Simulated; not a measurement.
# ScAl7 (Sc on 12 % of the Al sites, one arrangement): core-level shifts, part 2 of 3

Aim: core-level shifts of both metals in ScAl7 (Sc on 12 % of the Al sites, one arrangement), site by site.

DFT, PBE, plane-wave PAW, default files, scalar-relativistic.

So far: The starting structure; Relaxing the atoms; Valence states.

**3. Valence states (continued)**

The DOS has structure finer than the step of the table below, so its rows give means over 1 eV, whole bins alone (the curve runs from -29.6 to 2.67 eV). Peaks (eV: height): total -27.7: 44.2; Al 3p -2.5: 4.83, -2.1: 5.68, -1.7: 5.54, 0.0: 4.83; Al 3s -5.0: 1.90, -1.7: 1.91, 1.9: 2.04, 2.5: 2.11; Sc 3d -0.1: 2.40, 0.9: 3.41; Sc 4p* 1.2: 0.652, 1.9: 0.706.

* holds the states left over by the projection beside any projected weight of its own. DOS against E, zero at the Fermi level; means over each step; values in states/eV/cell:

```
E (eV)    total    Al 3p    Al 3s    Sc 3d   Sc 4p*    Sc 4s  Sc 3p
   -29        0        0        0        0        0        0      0
   -28     11.4    0.154   0.0209  0.00599        0  0.00461   11.2
   -27    0.575  0.00490   5.9e-4   5.8e-4        0   5.2e-4  0.568
   -26        0        0        0        0        0        0      0
   -25        0        0        0        0        0        0      0
   -24        0        0        0        0        0        0      0
   -23        0        0        0        0        0        0      0
   -22        0        0        0        0        0        0      0
   -21        0        0        0        0        0        0      0
   -20        0        0        0        0        0        0      0
   -19        0        0        0        0        0        0      0
   -18        0        0        0        0        0        0      0
   -17        0        0        0        0        0        0      0
   -16        0        0        0        0        0        0      0
   -15        0        0        0        0        0        0      0
   -14        0        0        0        0        0        0      0
   -13        0        0        0        0        0        0      0
   -12        0        0        0        0        0        0      0
   -11  0.00131   8.3e-5  0.00101        0        0   2.2e-4      0
   -10     1.19    0.390    0.695  0.00207  0.00291   0.0956      0
    -9     2.17     1.13    0.943   0.0154  0.00933   0.0668      0
    -8     2.87     1.69     1.04   0.0352   0.0156   0.0838      0
    -7     3.66     2.22     1.26   0.0632   0.0266   0.0902      0
    -6     4.21     2.57     1.40    0.128   0.0355   0.0771      0
    -5     4.77     2.90     1.52    0.219   0.0457   0.0811      0
    -4     5.24     3.29     1.48    0.320   0.0612   0.0808      0
    -3     5.78     3.73     1.40    0.469   0.0802    0.108      0
    -2     6.90     4.53     1.44    0.699    0.124    0.100      0
    -1     7.05     3.97     1.41     1.36    0.199    0.105      0
     0     7.98     4.17     1.34     2.03    0.339    0.113      0
     1     9.20     4.01     1.52     2.99    0.555    0.118      0
     2     8.21     3.35     1.72     2.41    0.618    0.106      0
```

Sums over each group's atoms; a table of it gives point samples, which can step over narrow peaks. DOS of the group against E, zero at the Fermi level; 7 of 11 lines; values in states/eV:

```
E (eV)  Al1: Al 3p  Al2: Al 3p  Al12: Al 3p  Sc7: Sc 3d  Al4: Al 3p  Al12: Al 3s  Al2: Al 3s
   -28      0.0216      0.0112      0.00334     0.00358      0.0102       2.0e-4     0.00177
   -26           0           0            0           0           0            0           0
   -24           0           0            0           0           0            0           0
   -22           0           0            0           0           0            0           0
   -20           0           0            0           0           0            0           0
   -18           0           0            0           0           0            0           0
   -16           0           0            0           0           0            0           0
   -14           0           0            0           0           0            0           0
   -12           0           0            0           0           0            0           0
   -10       0.108       0.101       0.0966     0.00151      0.0501        0.258       0.213
    -8       0.441       0.403        0.612      0.0354       0.285        0.254       0.342
    -6       0.791       0.790        0.872       0.147       0.470        0.443       0.487
    -4       0.954        1.01        0.960       0.346       0.448        0.433       0.457
    -2        1.25        1.17         1.16       0.621       0.469        0.434       0.337
     0        1.36        1.47        0.940        2.06       0.601        0.506       0.272
     2       0.881       0.678         1.21        2.27       0.511        0.510       0.444
```

Simulated valence spectra by photon energy, shown to 13 eV, since a deeper line would dwarf them at some energies; the 100 % can be that line's tail at the edge; this run's widths, added to any smearing of the DOS itself: Gaussian 0.3 eV, Lorentzian 0.05 eV. Table of intensity by binding energy, zero at the Fermi level; values in % of the maximum within 13 eV:

```
binding energy (eV)  21.2 eV  40.8 eV  1486.7 eV  5950 eV  9251.7 eV
               -1.0    0.556    0.571      0.724    0.678      0.669
               -0.5     1.57     1.59       1.73     1.59       1.57
                0.0     59.8     59.5       54.1     48.2       47.4
                0.5     93.8     94.8       97.1     88.0       86.8
                1.0     73.9     75.7       95.1     91.6       91.0
                1.5     54.1     57.7       84.9     80.4       79.6
                2.0     41.8     47.2       93.5     92.2       91.5
                2.5     36.9     42.3       88.2     87.4       87.0
                3.0     28.0     32.4       80.4     83.8       84.0
                3.5     28.5     33.9       86.1     88.1       88.0
                4.0     23.4     28.7       86.2     90.9       91.0
                4.5     20.0     25.6       88.6     95.0       95.5
                5.0     18.1     23.3       85.3     92.6       93.1
                5.5     13.8     18.3       71.7     77.8       78.2
                6.0     13.8     19.1       82.9     90.8       91.4
                6.5     9.60     13.8       64.6     71.0       71.5
                7.0     8.29     12.5       65.1     72.3       73.0
                7.5     7.51     11.5       60.9     67.9       68.5
                8.0     6.47     10.1       57.2     64.5       65.3
                8.5     5.02     7.93       47.1     53.3       53.9
                9.0     4.51     7.25       47.7     55.1       56.0
                9.5     4.15     6.81       53.2     63.2       64.4
               10.0     2.52     3.98       37.1     46.2       47.6
               10.5    0.356    0.536       5.19     6.55       6.77
               11.0   0.0665   0.0929      0.604    0.675      0.681
               11.5        -   0.0633      0.381    0.403      0.400
               12.0        -   0.0491      0.293    0.295      0.289
               12.5        -   0.0404      0.246    0.237      0.229
```

Maxima picked by a test of local sharpness, so broad peaks and shoulders can be missing; peaks within 0.45 eV of a curve's cut are left out. Valence peaks, by row, the first 40 of 61 rows:

```
photon energy (eV)  binding energy (eV)  height (% of the maximum within 13 eV)  main shell  its share (%)
              21.2                  9.5                                   4.187       Al 3s           63.4
              21.2                  8.8                                   5.437       Al 3s          47.93
              21.2                 6.75                                   10.52       Sc 3d           37.9
              21.2                  4.6                                   20.86       Sc 3d          61.39
              21.2                  3.7                                   29.32       Sc 3d          71.02
              21.2                 3.25                                   28.97       Sc 3d          73.17
              21.2                 1.05                                   74.24       Sc 3d          89.02
              21.2                 0.25                                     100       Sc 3d          91.79
              40.8                  9.5                                   6.868       Al 3s          58.79
              40.8                  8.8                                   8.693       Al 3s          45.59
              40.8                  7.3                                   12.42       Al 3p          42.44
              40.8                 6.75                                   15.65       Al 3p          41.59
              40.8                 5.95                                   19.39       Al 3p          36.76
              40.8                  4.6                                   26.75       Sc 3d          43.99
              40.8                 3.75                                   35.23       Sc 3d          53.97
              40.8                  3.3                                   34.29       Sc 3d          56.58
              40.8                 2.55                                   42.52       Sc 3d          61.45
              40.8                 1.05                                   76.08       Sc 3d          79.79
              40.8                 0.25                                     100       Sc 3d          84.32
              1487                 27.7                                    4643       Sc 3p          99.91
              1487                 8.85                                   55.14       Al 3s          83.24
              1487                 8.05                                    57.9       Al 3s          80.84
              1487                 7.25                                   65.83       Al 3s          80.05
              1487                 6.75                                   77.46       Al 3s          79.36
              1487                 5.95                                   83.42       Al 3s          79.13
              1487                 5.05                                   85.85       Al 3s          79.05
              1487                  4.6                                   92.84       Al 3s          76.65
              1487                  3.8                                   96.16       Al 3s          74.08
              1487                  3.2                                    85.8       Al 3s          72.79
              1487                  2.6                                   90.24       Al 3s          67.86
              1487                 1.75                                     100       Al 3s          68.31
              1487                 1.05                                   95.37       Al 3s          66.31
              1487                  0.6                                   98.58       Al 3s          61.66
              5950                 27.7                                    2735       Sc 3p          99.87
              5950                 9.55                                      64       Al 3s          90.64
              5950                 8.05                                   65.18       Al 3s           89.3
              5950                 7.25                                   73.42       Al 3s          89.24
              5950                 6.75                                   85.54       Al 3s          89.37
              5950                    6                                   91.26       Al 3s          90.04
              5950                 5.05                                   93.36       Al 3s          90.38
```

The intensity has structure finer than the step of the table below, so its rows give means over 1 eV, whole bins alone (the curve runs from -29.6 to 1.38 eV). Peaks (eV: height): Al K-beta -2.1: 99.9; Al K-beta, E along x -2.0: 101; Al K-beta, E along y -2.1: 99.2; Al K-beta, E along z -2.1: 99.2; Al L2,3 -6.0: 92.1, -4.6: 99.9, -3.8: 99.9, -1.8: 96.0.

Shapes are the site's partial DOS without matrix elements, which overweights lines from ligand s bands. Intensity against emission energy less the core level's binding energy, zero at the Fermi level; means over each step; values in % of the unpolarised maximum:

```
emission energy less the core level's binding energy (eV)  Al K-beta  Al K-beta, E along x  Al K-beta, E along y  Al K-beta, E along z  Al L2,3  Sc L-alpha
                                                      -29      0.266                 0.285                 0.256                 0.256  0.00155      0.0205
                                                      -28       2.46                  2.66                  2.35                  2.35     1.15       0.298
                                                      -27      0.964                 0.995                 0.948                 0.948    0.129      0.0966
                                                      -26      0.193                 0.199                 0.190                 0.190  0.00149      0.0186
                                                      -25      0.143                 0.146                 0.142                 0.142  0.00142      0.0169
                                                      -24      0.138                 0.139                 0.137                 0.137  0.00151      0.0175
                                                      -23      0.144                 0.145                 0.143                 0.143  0.00166      0.0188
                                                      -22      0.157                 0.157                 0.156                 0.156  0.00187      0.0206
                                                      -21      0.174                 0.174                 0.173                 0.173  0.00212      0.0228
                                                      -20      0.196                 0.196                 0.196                 0.196  0.00243      0.0254
                                                      -19      0.225                 0.225                 0.224                 0.224  0.00283      0.0285
                                                      -18      0.261                 0.261                 0.260                 0.260  0.00335      0.0323
                                                      -17      0.308                 0.308                 0.307                 0.307  0.00404      0.0370
                                                      -16      0.371                 0.370                 0.370                 0.370  0.00499      0.0429
                                                      -15      0.459                 0.458                 0.458                 0.458  0.00636      0.0504
                                                      -14      0.587                 0.585                 0.586                 0.586  0.00850      0.0603
                                                      -13      0.792                 0.789                 0.791                 0.791   0.0123      0.0738
                                                      -12       1.18                  1.17                  1.18                  1.18   0.0206      0.0935
                                                      -11       2.31                  2.30                  2.31                  2.31    0.460       0.128
                                                      -10       11.2                  11.1                  11.3                  11.3     40.6       0.314
                                                       -9       26.9                  26.9                  26.9                  26.9     56.8        1.14
                                                       -8       39.2                  39.2                  39.2                  39.2     61.2        2.35
                                                       -7       50.6                  49.6                  51.0                  51.0     74.5        4.15
                                                       -6       59.2                  58.2                  59.7                  59.7     82.9        7.95
                                                       -5       66.8                  66.1                  67.1                  67.1     90.0        13.1
                                                       -4       77.3                  77.1                  77.3                  77.3     88.1        19.6
                                                       -3       86.1                  86.5                  85.9                  85.9     82.5        28.3
                                                       -2       98.4                  99.6                  97.8                  97.8     85.8        42.9
                                                       -1       89.6                  91.7                  88.2                  88.2     83.6        77.6
                                                        0       52.0                  52.6                  48.7                  48.7     41.8        58.0
```

Window up to 2.7 eV. Shell moments, by row:

```
element  shell  occupied states an atom  centre of occupied part (eV)  rms width of occupied part (eV)  centre up to the window's top (eV)  rms width up to the window's top (eV)
     Al     3s                   0.9508                        -4.772                            2.971                              -3.217                                  3.754
     Al     3p                    2.063                        -3.972                            3.127                              -2.573                                  3.586
     Sc     4s                   0.4755                        -5.066                            3.504                              -3.431                                  4.149
     Sc     3p                    5.903                         -27.7                           0.1057                               -27.7                                 0.1057
     Sc    4p*                   0.3815                         -2.37                             2.23                               0.291                                  2.328
     Sc     3d                    2.173                        -1.942                            2.063                              0.1864                                  2.159
```

Shapes are the site's partial DOS without matrix elements, which overweights lines from ligand s bands. Emission peaks, by row:

```
                line  energy (eV)  height (%)
           Al K-beta         -6.7       54.28
           Al K-beta         -5.8       62.34
           Al K-beta         -4.6       72.85
           Al K-beta        -3.55       85.27
           Al K-beta         -2.1         100
           Al K-beta         -0.6       89.98
Al K-beta, E along x         -5.8        61.2
Al K-beta, E along x         -4.6       72.48
Al K-beta, E along x         -3.5       84.71
Al K-beta, E along x        -2.05       101.5
Al K-beta, E along x         -0.6       91.72
Al K-beta, E along y         -6.7       54.64
Al K-beta, E along y         -5.8       62.91
Al K-beta, E along y         -4.6       73.03
Al K-beta, E along y         -3.6       85.58
Al K-beta, E along y         -2.1       99.23
Al K-beta, E along y        -1.85       98.94
Al K-beta, E along y        -0.65       88.35
Al K-beta, E along z         -6.7       54.64
Al K-beta, E along z         -5.8       62.91
Al K-beta, E along z         -4.6       73.03
Al K-beta, E along z         -3.6       85.58
Al K-beta, E along z         -2.1       99.23
Al K-beta, E along z        -1.85       98.94
Al K-beta, E along z        -0.65       88.35
             Al L2,3         -6.8       87.19
             Al L2,3           -6       92.58
             Al L2,3        -5.05       94.95
             Al L2,3         -4.6         100
             Al L2,3         -3.8       99.95
             Al L2,3        -3.15       87.27
             Al L2,3         -1.8       96.92
             Al L2,3        -1.05       88.22
          Sc L-alpha         -4.6       15.33
          Sc L-alpha        -0.35         100
```

The spectra weight each projected shell by its atomic cross section (Dirac–Hartree–Slater) and angular factor, for linear light with the analyser at 54.7° from the polarisation. Broadening, on top of any smearing of the DOS itself: a Gaussian of 0.3 eV and a Lorentzian of 0.05 eV plus 0 times the binding energy (full widths), Fermi edge at 300 K. Curves are cut 10 eV under the photon energy, above any shell that the free atom's threshold puts out of reach, or at the lower edge of the window: 11.2 eV at 21.2 eV, 26.6 eV at 40.8 eV, 29.6 eV at 1486.7 eV, 29.6 eV at 5950 eV and 29.6 eV at 9251.7 eV. A star in tables and legends marks shells that hold the states left over by the projection (1.0 % of the filled ones), a stand-in for orbitals that the files don't project on. Dipole terms alone, which is rough above 3 keV; no background, satellites or final-state effects.

How the area divides among the shells (%):

```
shell  21.2 eV  40.8 eV  1486.7 eV  5950 eV  9251.7 eV
Al 3s     11.7     15.5       19.6     34.2       40.4
Al 3p     11.5     22.7        4.9      2.3        1.8
Sc 4s      0.5      0.4        0.8      2.1        2.8
Sc 3p      0.0      0.0       73.6     61.0       54.8
Sc 3d     76.2     61.3        1.0      0.2        0.1
```

The largest force component on a free atom is 0.054 eV/Å, a little over the usual target of 0.03 eV/Å. At the Fermi level the DOS is 8.59 states/eV a cell, and on the broadened curves Al 3p holds 53 % of the total there.

Run time: 26 s on 4 threads of Intel Xeon at 2.50GHz (Skylake/Cascade Lake), shared host (SCF and DOS, PBE, ScAl7, 16 atoms, k-mesh 6×6×6, cutoff 420 eV).

(Part 2 of 3 ends here.)

[Logs are printed without paths, hosts, clocks, repeated set-up lines and the standing remarks that a program may print on its own settings, such as how far it seeks lower states.]

[Hosts, paths, dates, database ids (printed as entryN), source tags and the programs' standing remarks are cut or masked in the printed files.]

[Maps of the electrostatic potential energy from the program leave out the sawtooth potential of an applied field or a dipole correction, so their vacuum need not be flat; work functions include it.]
